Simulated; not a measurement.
## Simulated STM of Ir(100)-c(2x2)-Pb surface alloy

What would an STM show on Ir(100)-c(2x2)-Pb surface alloy at several biases?

Calculated with an electronic-structure code; plane-wave DFT, PBE, built-in PAW, in the first sound run; inputs show where later runs differ.

Most raw output is cut from this account.

### Step 1. The starting structure

The cell holds 8 atoms: 7 Ir and 1 Pb. Cell: a = 3.840 Å, b = 3.840 Å, c = 23.140 Å, α = 90.0°, β = 90.0°, γ = 90.0°. Vacuum lies along c.

### Step 2. Relaxation

The structure is relaxed first, because levels and dipoles at a surface follow the positions of the outer atoms.

Contents of input.yaml:

```yaml
crystal:
  lattice:
    - [3.84, 0.0, 0.0]
    - [0.0, 3.84, 0.0]
    - [0.0, 0.0, 23.14]
  atoms:
    - { symbol: Ir, position: [0.0, 0.5, 0.3673292999] }
    - { symbol: Ir, position: [0.5, 0.0, 0.3673292999] }
    - { symbol: Ir, position: [0.0, 0.0, 0.4503025065] }
    - { symbol: Ir, position: [0.5, 0.5, 0.4503025065] }
    - { symbol: Ir, position: [0.0, 0.5, 0.5332757131] }
    - { symbol: Ir, position: [0.5, 0.0, 0.5332757131] }
    - { symbol: Ir, position: [0.0, 0.0, 0.6162489196] }
    - { symbol: Pb, position: [0.5, 0.5, 0.6326707001] }
kpoints:
  mp_grid: { grid: [7, 7, 1] }
hamiltonian:
  xc: pbe
scf:
  occupations: { method: fermi_dirac, width: 0.1 }
  convergence: { dr2_threshold: 1.0e-08 }
efield:
  axis: 3
  dipole_correction: true
  ramp_position: 0.97
  ramp_width: 0.06
relax:
  f_tol: 0.015
  max_steps: 90
  constraints: [{ sites: [0, 1, 2, 3] }]
output:
  write_potential: true
  write_density: true
  volumetric_format: npy
```

Command:

```
$ dft run input.yaml --threads 2 --pin off --max-ram 3072MiB --backend cpu --events-out ev --progress --plain --runs-dir out
```

It took 2 min on 2 threads of Arm Neoverse N1, shared host; peak memory 0.73 GiB.

Relaxation path:

| step | energy less that of the first step (eV) | largest force component (eV/Å) |
| --- | --- | --- |
| 1 | 0.0000 | 1.7306 |
| 2 | -0.2808 | 0.7325 |
| 3 | -0.3763 | 0.1728 |
| 4 | -0.3819 | 0.0214 |
| 5 | -0.3819 | 0.0043 |

The run keeps the 8 symmetry operations that it works with, so distortions that break them were not tested.

The atoms that moved most (Å):

| atom | dx | dy | dz | length |
| --- | --- | --- | --- | --- |
| Pb8 | 0.000 | 0.000 | 0.436 | 0.436 |
| Ir7 | 0.000 | 0.000 | -0.042 | 0.042 |
| Ir5 | 0.000 | 0.000 | -0.010 | 0.010 |
| Ir6 | 0.000 | 0.000 | -0.010 | 0.010 |

This step gave:

| Item | Value |
| --- | --- |
| energy at zero smearing | -95449.4240 eV |
| work function, upper face | 3.782 eV |
| work function, lower face | 5.487 eV |
| dipole along the normal | 0.1389 e·Å |
| step between the vacuum levels | -1.705 eV |

The relaxation took 5 steps and lowered the energy by 0.38 eV; the largest force on the free atoms ends at 0.0043 eV/Å.

The work function of the upper face is 3.78 eV.

### Step 3. Images and spectra

This step: plane-wave DFT, PBE, built-in PAW; Tersoff-Hamann images.

In the Tersoff-Hamann model the current follows the density of the states between the Fermi level and the bias, at the tip's place. That density is a faint tail, so the mesh is dense, empty bands are added and converged tightly, and narrow windows give the spectrum.

Contents of input.yaml:

```yaml
crystal:
  lattice:
    - [3.84, 0.0, 0.0]
    - [0.0, 3.84, 0.0]
    - [0.0, 0.0, 23.14]
  atoms:
    - { symbol: Ir, position: [0.0, 0.5, 0.3673292999] }
    - { symbol: Ir, position: [0.5, 0.0, 0.3673292999] }
    - { symbol: Ir, position: [0.0, 0.0, 0.4503025065] }
    - { symbol: Ir, position: [0.5, 0.5, 0.4503025065] }
    - { symbol: Ir, position: [0.0, 0.5, 0.5328547762] }
    - { symbol: Ir, position: [0.5, 0.0, 0.5328547762] }
    - { symbol: Ir, position: [0.0, 0.0, 0.6144207725] }
    - { symbol: Pb, position: [0.5, 0.5, 0.6515143551] }
kpoints:
  mp_grid: { grid: [16, 16, 1] }
hamiltonian:
  xc: pbe
scf:
  occupations: { method: fermi_dirac, width: 0.05 }
  convergence: { dr2_threshold: 1.0e-09 }
  n_extra_bands: 18
efield:
  axis: 3
  dipole_correction: true
  ramp_position: 0.97
  ramp_width: 0.06
output:
  band_densities:
    - { e_range: [-0.05, 0] }
    - { e_range: [-0.4, 0] }
    - { e_range: [-1.2, 0] }
    - { e_range: [0, 0.05] }
    - { e_range: [0, 0.4] }
    - { e_range: [0, 1.2] }
    - { e_range: [-2.0, -1.8] }
    - { e_range: [-1.8, -1.6] }
    - { e_range: [-1.6, -1.4] }
    - { e_range: [-1.4, -1.2] }
    - { e_range: [-1.2, -1.0] }
    - { e_range: [-1.0, -0.8] }
    - { e_range: [-0.8, -0.6] }
    - { e_range: [-0.6, -0.4] }
    - { e_range: [-0.4, -0.2] }
    - { e_range: [-0.2, 0.0] }
    - { e_range: [0.0, 0.2] }
    - { e_range: [0.2, 0.4] }
    - { e_range: [0.4, 0.6] }
    - { e_range: [0.6, 0.8] }
    - { e_range: [0.8, 1.0] }
    - { e_range: [1.0, 1.2] }
    - { e_range: [1.2, 1.4] }
    - { e_range: [1.4, 1.6] }
    - { e_range: [1.6, 1.8] }
    - { e_range: [1.8, 2.0] }
  band_residual_tolerance: 0.0001
  dos: { projected: true, e_range: [-5, 4] }
  write_potential: true
  write_density: true
  volumetric_format: npy
```

It took 3.1 min on 2 threads; peak memory 1.5 GiB; 6.2 min of CPU time.

This step gave:

| Quantity | Value |
| --- | --- |
| energy at zero smearing | -95449.4303 eV |
| work function, upper face | 3.770 eV |
| work function, lower face | 5.459 eV |
| dipole along the normal | 0.1377 e·Å |
| decay constant at -0.05 V | 1.373 Å⁻¹ |
| decay constant at -0.4 V | 1.142 Å⁻¹ |
| decay constant at -1.2 V | 1.192 Å⁻¹ |
| decay constant at +0.05 V | 1.128 Å⁻¹ |
| decay constant at +0.4 V | 1.060 Å⁻¹ |
| decay constant at +1.2 V | 1.006 Å⁻¹ |
| step between the vacuum levels | -1.689 eV |

Tip height over the top atom over a1 and a2. Constant current at the density 8.933e-07 e/Å^3, sample bias +0.05 V.

Ten even steps from '0' (3.80 Å) to '9' (4.22 Å):
```
000000111122222222111100000
000001112222222222221110000
000011122333333333322111000
000111223344444444332211100
001112334445555554443321110
111123344556666665544332111
111223455666777766655432211
112234456677788777665443221
112334566778888887766543321
122344567788999988776544322
222345667889999998876654322
222345677899999999877654322
222345678899999999887654322
222345678899999999887654322
222345677899999999877654322
222345667889999998876654322
122344567788999988776544322
112334566778888887766543321
112234456677788777665443221
111223455666777766655432211
111123344556666665544332111
001112334445555554443321110
000111223344444444332211100
000011122333333333322111000
000001112222222222221110000
000000111122222222111100000
000000111112222221111100000
```
Columns: a1 from 0 to 0.963; rows upwards: a2 from 0 to 0.963.

Tip height over the top atom over a1 and a2. Constant current at the density 4.312e-04 e/Å^3, sample bias +0.4 V.

Ten even steps from '0' (2.05 Å) to '9' (2.87 Å):
```
000000001111222211110000000
000000111222222222211100000
000001122333333333322110000
000011233444444444433211000
000112334455555555443321100
001123345566666666554332110
001233456677777777665433210
111234566778888887766543211
112344567788888888776544321
112345677889999998877654321
112345678899999999887654321
122345678899999999887654322
122345678899999999887654322
122345678899999999887654322
122345678899999999887654322
112345678899999999887654321
112345677889999998877654321
112344567788888888776544321
111234566778888887766543211
001233456677777777665433210
001123345566666666554332110
000112334455555555443321100
000011233444444444433211000
000001122333333333322110000
000000111222222222211100000
000000001111222211110000000
000000001111111111110000000
```
Columns: a1 from 0 to 0.963; rows upwards: a2 from 0 to 0.963.

Tip height over the top atom over a1 and a2. Constant current at the density 1.871e-05 e/Å^3, sample bias +0.4 V.

Ten even steps from '_' (3.82 Å) to '@' (4.18 Å):
```
__________....::::::----------------::::::....________
________......::::--------------------::::......______
______......::::------============------::::......____
____......::::----======++++++++======----::::......__
........::::----====++++++++++++++++====----::::......
......::::--====++++****************++++====--::::....
..::::::----==++++****############****++++==----::::::
::::::----==++++**######%%%%%%%%######**++++==----::::
::::----====++**####%%%%%%%%%%%%%%%%####**++====----::
::------==++****##%%%%%%@@@@@@@@%%%%%%##****++==------
------====++**####%%%%@@@@@@@@@@@@%%%%####**++====----
------==++++**##%%%%@@@@@@@@@@@@@@@@%%%%##**++++==----
------==++++**##%%%%@@@@@@@@@@@@@@@@%%%%##**++++==----
------==++++**##%%%%@@@@@@@@@@@@@@@@%%%%##**++++==----
------==++++**##%%%%@@@@@@@@@@@@@@@@%%%%##**++++==----
------====++**####%%%%@@@@@@@@@@@@%%%%####**++====----
::------==++****##%%%%%%@@@@@@@@%%%%%%##****++==------
::::----====++**####%%%%%%%%%%%%%%%%####**++====----::
::::::----==++++**######%%%%%%%%######**++++==----::::
..::::::----==++++****############****++++==----::::::
......::::--====++++****************++++====--::::....
........::::----====++++++++++++++++====----::::......
____......::::----======++++++++======----::::......__
______......::::------============------::::......____
________......::::--------------------::::......______
__________....::::::----------------::::::....________
__________......::::::------------::::::......________
```
Columns: a1 from 0 to 0.963; rows upwards: a2 from 0 to 0.963.

Tip height over the top atom over a1 and a2. Constant current at the density 7.532e-05 e/Å^3, sample bias +1.2 V.

Ten even steps from '_' (3.84 Å) to '@' (4.17 Å):
```
__________......::::----------------::::......________
________......::::--------------------::::......______
________....::::------============------::::....______
____......::::----======++++++++======----::::......__
........::::----====++++++++++++++++====----::::......
......::::----==++++++************++++++==----::::....
....::::----==++++****############****++++==----::::..
::::::----==++++****######%%%%######****++++==----::::
::::----====++****####%%%%%%%%%%%%####****++====----::
::------==++++**####%%%%@@@@@@@@%%%%####**++++==------
------====++**####%%%%@@@@@@@@@@@@%%%%####**++====----
------==++++**####%%@@@@@@@@@@@@@@@@%%####**++++==----
------==++++**##%%%%@@@@@@@@@@@@@@@@%%%%##**++++==----
------==++++**##%%%%@@@@@@@@@@@@@@@@%%%%##**++++==----
------==++++**####%%@@@@@@@@@@@@@@@@%%####**++++==----
------====++**####%%%%@@@@@@@@@@@@%%%%####**++====----
::------==++++**####%%%%@@@@@@@@%%%%####**++++==------
::::----====++****####%%%%%%%%%%%%####****++====----::
::::::----==++++****######%%%%######****++++==----::::
....::::----==++++****############****++++==----::::..
......::::----==++++++************++++++==----::::....
........::::----====++++++++++++++++====----::::......
____......::::----======++++++++======----::::......__
________....::::------============------::::....______
________......::::--------------------::::......______
__________......::::----------------::::......________
__________......::::::------------::::::......________
```
Columns: a1 from 0 to 0.963; rows upwards: a2 from 0 to 0.963.

Density over a1 and a2. Constant height 4 Å over the top atom, sample bias -0.4 V.

Ten even steps from '_' (5.23 × 1e-6 e/Å³) to '@' (8.37 × 1e-6 e/Å³):
```
..........____________________________________........
............________________________________..........
......................................................
......................................................
____............::::::::::::::::::::::::............__
______......::::::--------====--------::::::......____
______......::::--======++++++++======--::::......____
______....::::--====++++********++++====--::::....____
______....::--====++****########****++====--::....____
______....::--==++**####%%%%%%%%####**++==--::....____
______....::--==++**##%%%%@@@@%%%%##**++==--::....____
______....::--++**##%%%%@@@@@@@@%%%%##**++--::....____
______....::==++**##%%@@@@@@@@@@@@%%##**++==::....____
______....::==++**##%%@@@@@@@@@@@@%%##**++==::....____
______....::--++**##%%%%@@@@@@@@%%%%##**++--::....____
______....::--==++**##%%%%@@@@%%%%##**++==--::....____
______....::--==++**####%%%%%%%%####**++==--::....____
______....::--====++****########****++====--::....____
______....::::--====++++********++++====--::::....____
______......::::--======++++++++======--::::......____
______......::::::--------====--------::::::......____
____............::::::::::::::::::::::::............__
......................................................
......................................................
............________________________________..........
..........____________________________________........
..........____________________________________........
```
Columns: a1 from 0 to 0.963; rows upwards: a2 from 0 to 0.963.

The local density of states 4 A over the top atom by energy, zero at the Fermi level; values in e/(Å³ eV):

| energy (eV) | mean over the cell | over Pb (atom 8) | over Ir (atom 7) |
| --- | --- | --- | --- |
| -1.90 | 1.1e-5 | 1.1e-5 | 1.0e-5 |
| -1.70 | 1.0e-5 | 1.1e-5 | 1.0e-5 |
| -1.50 | 2.4e-5 | 2.5e-5 | 2.4e-5 |
| -1.30 | 2.3e-5 | 2.7e-5 | 2.4e-5 |
| -1.10 | 1.2e-5 | 1.3e-5 | 1.2e-5 |
| -0.90 | 7.5e-6 | 6.2e-6 | 9.1e-6 |
| -0.70 | 2.8e-5 | 1.7e-5 | 4.0e-5 |
| -0.50 | 1.1e-5 | 9.9e-6 | 1.2e-5 |
| -0.30 | 1.2e-5 | 1.1e-5 | 1.3e-5 |
| -0.10 | 1.9e-5 | 3.1e-5 | 1.5e-5 |
| -0.03 | 8.8e-6 | 3.0e-5 | 1.0e-7 |
| 0.03 | 1.8e-5 | 3.1e-5 | 1.2e-5 |
| 0.10 | 3.5e-5 | 6.0e-5 | 2.2e-5 |
| 0.30 | 5.8e-5 | 8.2e-5 | 4.4e-5 |
| 0.50 | 3.7e-5 | 4.8e-5 | 3.1e-5 |
| 0.70 | 2.3e-5 | 2.0e-5 | 3.0e-5 |
| 0.90 | 1.0e-4 | 1.3e-4 | 8.3e-5 |
| 1.10 | 1.2e-4 | 2.0e-4 | 6.7e-5 |
| 1.30 | 1.7e-4 | 2.0e-4 | 1.5e-4 |
| 1.50 | 1.8e-4 | 2.4e-4 | 1.3e-4 |
| 1.70 | 3.7e-4 | 5.5e-4 | 2.4e-4 |
| 1.90 | 2.2e-4 | 3.8e-4 | 1.0e-4 |

States from 0 to 0.05 eV. Table of planar mean of the window's density by height over the top atom:

| height over the top atom (Å) | planar mean of the window's density (e/Å³) |
| --- | --- |
| 1.50 | 2.2e-4 |
| 1.75 | 1.3e-4 |
| 2.00 | 7.8e-5 |
| 2.25 | 4.5e-5 |
| 2.50 | 2.6e-5 |
| 2.75 | 1.5e-5 |
| 3.00 | 8.5e-6 |
| 3.25 | 4.9e-6 |
| 3.50 | 2.8e-6 |
| 3.75 | 1.6e-6 |
| 4.00 | 8.9e-7 |
| 4.25 | 5.1e-7 |
| 4.50 | 2.9e-7 |
| 4.75 | 1.6e-7 |
| 5.00 | 9.4e-8 |
| 5.25 | 5.3e-8 |
| 5.50 | 3.1e-8 |
| 5.75 | 1.8e-8 |
| 6.00 | 1.0e-8 |
| 6.25 | 5.8e-9 |
| 6.50 | 3.3e-9 |
| 6.75 | 1.9e-9 |

Projected DOS per atom over height of the atomic layer and energy from the Fermi level. Layers: Ir2 Ir2 Ir2 Ir Pb from below.

Values in states/eV, 22 rows by 5 columns, each cell a mean:
```
0.14 0.21 0.21 0.23 0.48
0.11 0.17 0.18 0.27 0.77
0.20 0.27 0.30 0.31 0.96
0.28 0.32 0.36 0.25 0.67
0.16 0.20 0.18 0.18 0.37
0.40 0.41 0.41 0.27 0.81
0.67 0.69 0.70 0.47 0.60
1.60 1.57 1.37 1.02 0.67
1.11 1.10 0.95 0.71 0.38
1.23 1.07 1.20 1.24 0.48
1.75 1.09 1.04 1.24 0.34
1.97 1.02 1.29 1.59 0.54
1.79 0.82 1.36 2.46 0.41
1.41 0.88 0.98 2.03 0.40
1.76 0.83 0.90 1.54 0.42
1.77 0.78 0.87 1.43 0.55
1.25 1.07 0.97 1.17 0.44
1.59 1.71 1.41 1.53 0.41
1.35 1.27 1.71 2.15 0.62
1.00 1.10 1.86 2.05 0.78
1.19 0.95 1.57 1.49 0.53
0.84 0.94 0.89 0.38 0.14
```
Columns: height of the atomic layer (Å) from 8.5 to 15.1 (not evenly spaced); rows upwards: energy from the Fermi level (eV) from -4.97 to 3.92.

Band density in the ca plane at fractional y = 0.500, with atoms of Ir and Pb within 0.2 Å of it.

Ten steps, logarithmic in the rise over the least value, from '0' (-0.65 × 1e-3 Å⁻³) to '9' (9.80 × 1e-3 Å⁻³), each cell a mean:
```
45788988644446898876555544444444444444444444
45567876544445677765555555554444444444444444
44445654456654556654445666655444444444444444
44444444567765455554445566765444444444444444
44444444458755555554444056765544444444444444
44444444568765555554445456765544444444444444
44444554566665455554445667765444444444444444
44556765445554566655555566654444444444444444
45677987544445788765555555444444444444444444
45799999754446898876555544444444444444444444
```
Columns run along c (16.0 Å, from fractional 0.29 to 0.98 of the cell), rows up along a (3.8 Å). Atoms in or near the plane, at fractional coordinates: Ir at (0.37, 0.00), Ir at (0.45, 0.50), Ir at (0.53, 0.00), Pb at (0.65, 0.50).

(Continued in part 2 of 2.)

[Logs are printed without paths, hosts, clocks, repeated set-up lines and the standing remarks that a program may print on its own settings, such as how far it seeks lower states.]

[Hosts, paths, dates, database ids (printed as entryN), source tags and the programs' standing remarks are cut or masked in the printed files.]
